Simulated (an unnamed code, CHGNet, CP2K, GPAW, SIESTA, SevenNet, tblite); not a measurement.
## Finding the fault: CP2K, Janus WSSe zigzag nanoribbon, bare edges (72 atoms)

Program: CP2K 2026.2, a calculation on a cell of 24 W, 24 S and 24 Se, with vacuum.

The input, input.inp:

```
&GLOBAL
  PROJECT cell
  RUN_TYPE ENERGY_FORCE
  PRINT_LEVEL LOW
&END GLOBAL
&FORCE_EVAL
  METHOD QS
  &DFT
    BASIS_SET_FILE_NAME BASIS_MOLOPT_UZH
    POTENTIAL_FILE_NAME POTENTIAL_UZH
    &MGRID
      CUTOFF 600
      REL_CUTOFF 60
      NGRIDS 5
    &END MGRID
    &QS
      EPS_DEFAULT 1.0E-05
    &END QS
    &SCF
      SCF_GUESS ATOMIC
      EPS_SCF 1.0E-06
      MAX_SCF 25
      ADDED_MOS 49
      &DIAGONALIZATION
        ALGORITHM STANDARD
      &END DIAGONALIZATION
      &SMEAR ON
        METHOD FERMI_DIRAC
        ELECTRONIC_TEMPERATURE [K] 580
      &END SMEAR
      &MIXING
        METHOD BROYDEN_MIXING
        ALPHA 0.15
        NBROYDEN 8
      &END MIXING
      &PRINT
        &RESTART OFF
        &END RESTART
      &END PRINT
    &END SCF
    &XC
      &XC_FUNCTIONAL PBE
      &END XC_FUNCTIONAL
    &END XC
    &PRINT
      &MULLIKEN ON
      &END MULLIKEN
      &HIRSHFELD ON
        SHAPE_FUNCTION DENSITY
      &END HIRSHFELD
      &MO ON
        EIGENVALUES T
        OCCUPATION_NUMBERS T
        MO_INDEX_RANGE 301 324
        &EACH
          QS_SCF 0
        &END EACH
        ADD_LAST NUMERIC
      &END MO
    &END PRINT
  &END DFT
  &SUBSYS
    &CELL
      A 25.76000 0.00000 0.00000
      B 0.00000 19.43627 0.00000
      C 0.00000 0.00000 15.23000
    &END CELL
    &COORD
      SCALED
      W 0.06264 0.30798 0.50076
      W 0.99827 0.45217 0.50611
      S 0.06187 0.40312 0.60223
      Se 0.06299 0.40332 0.39564
      W 0.06238 0.59856 0.50548
      S 0.00163 0.54622 0.60731
      Se 0.00118 0.55078 0.39165
      S 0.06434 0.69225 0.60459
      Se 0.06148 0.69082 0.39633
      W 0.18864 0.30876 0.50471
[... 58 atom lines left out ...]
      S 0.87155 0.54892 0.61144
      Se 0.87383 0.54653 0.39167
      S 0.93924 0.69023 0.60053
      Se 0.93599 0.69366 0.39407
    &END COORD
    &KIND W
      BASIS_SET DZVP-MOLOPT-PBE-GTH-q14
      POTENTIAL GTH-PBE-q14
    &END KIND
    &KIND S
      BASIS_SET DZVP-MOLOPT-PBE-GTH-q6
      POTENTIAL GTH-PBE-q6
    &END KIND
    &KIND Se
      BASIS_SET DZVP-MOLOPT-PBE-GTH-q6
      POTENTIAL GTH-PBE-q6
    &END KIND
  &END SUBSYS
  &PRINT
    &FORCES ON
    &END FORCES
  &END PRINT
&END FORCE_EVAL
```

Command:

```console
$ OMP_NUM_THREADS=2 cp2k.psmp -i input.inp > output.txt
```

Numbers of over 12 decimals in the logs are rounded to 6 here.

What it wrote:

```text
CP2K| version string:                                       CP2K version 2026.2
 CP2K| Input file name                                                 input.inp
 GLOBAL| Basis set file name                                    BASIS_MOLOPT_UZH
 GLOBAL| Potential file name                                       POTENTIAL_UZH
 GLOBAL| Run type                                                   ENERGY_FORCE
 GLOBAL| Total number of message passing processes                             1
 GLOBAL| Number of threads for this process                                    2
 TOTAL NUMBERS AND MAXIMUM NUMBERS
  Total number of            - Atomic kinds:                                   3
                             - Atoms:                                         72
                             - Shell sets:                                    72
                             - Shells:                                       432
                             - Primitive Cartesian functions:                336
                             - Cartesian basis functions:                   1416
                             - Spherical basis functions:                   1248
  Maximum angular momentum of- Orbital basis functions:                        3
                             - Local part of the GTH pseudopotential:          2
                             - Non-local part of the GTH pseudopotential:      4
 SCF PARAMETERS         Density guess:                                    ATOMIC
                        max_scf:                                              25
                        eps_scf:                                        1.00E-06
                        added MOs                                        49    0
                        Mixing method:                            BROYDEN_MIXING
                                                charge density mixing in g-space
                        Smear method:                                FERMI_DIRAC
                        Electronic temperature [K]:                        580.0
                        Electronic temperature [a.u.]:                  1.84E-03
                        Accuracy threshold:                             1.00E-10
 Extrapolation method: initial_guess
 Number of electrons:                                                        624
 Number of occupied orbitals:                                                312
 Number of molecular orbitals:                                               361
 Number of orbital functions:                                               1248
 Number of independent orbital functions:                                   1248
 SCF WAVEFUNCTION OPTIMIZATION
  Step     Update method    Convergence         Total energy    Change
     1 NoMix/Diag. 0.15E+00     2.12103291     -2115.5915976520 -2.12E+03
     2 Broy./Diag. 0.15E+00     0.84446782     -2118.6203987575 -3.03E+00
     3 Broy./Diag. 0.15E+00     0.45810352     -2108.5760010758  1.00E+01
     4 Broy./Diag. 0.15E+00     0.54697531     -2108.9973278660 -4.21E-01
[...]
24 Broy./Diag. 0.15E+00     0.00348474     -2106.2314041636 -1.69E-02
    25 Broy./Diag. 0.15E+00     0.00224528     -2106.2465563127 -1.52E-02
  Leaving inner SCF loop after reaching    25 steps.
  Electronic density on regular grids:       -624.0015984690       -0.0015984690
  Core density on regular grids:              623.9944241151       -0.0055758849
  Total charge density on r-space grids:       -0.0071743539
  Total charge density g-space grids:          -0.0071743539
  Overlap energy of the core charge distribution:               2.47215e-07
  Self energy of the core charge distribution:              -3513.508120
  Core Hamiltonian energy:                                    766.733918
  Hartree energy:                                             927.329489
  Exchange-correlation energy:                               -286.773686
  Electronic entropic energy:                                  -0.028177
  Fermi energy:                                                -0.092142
  Total energy:                                             -2106.246556
  Total energy (extrapolated to T->0):                      -2106.232468
 *   ___                                                                       *
 *  /   \                                                                      *
 * [ABORT]                                                                     *
 *  \___/     SCF run NOT converged. To continue the calculation regardless,   *
 *    |             please set the keyword IGNORE_CONVERGENCE_FAILURE.         *
 *  O/|                                                                        *
 * /| |                                                                        *
```

Run time: 11 min. Hardware: 2 threads of Arm Neoverse N1, shared host; peak memory 16 GiB.

Banners, paths, timers and routine set-up lines are dropped from the logs unmarked, and long logs keep their key lines alone; longer cuts are marked.

Q: Name the fault.

Integrals screened far too loosely: EPS_DEFAULT 1e-05.

The run ended unconverged.

[Also dropped from logs without a mark: logging warnings of Python, and SIESTA's first energy breakdown and zero terms.]

[Logs are printed without paths, hosts, clocks, repeated set-up lines and the standing remarks that a program may print on its own settings, such as how far it seeks lower states.]

[Hosts, paths, dates, database ids (printed as entryN), source tags and the programs' standing remarks are cut or masked in the printed files.]
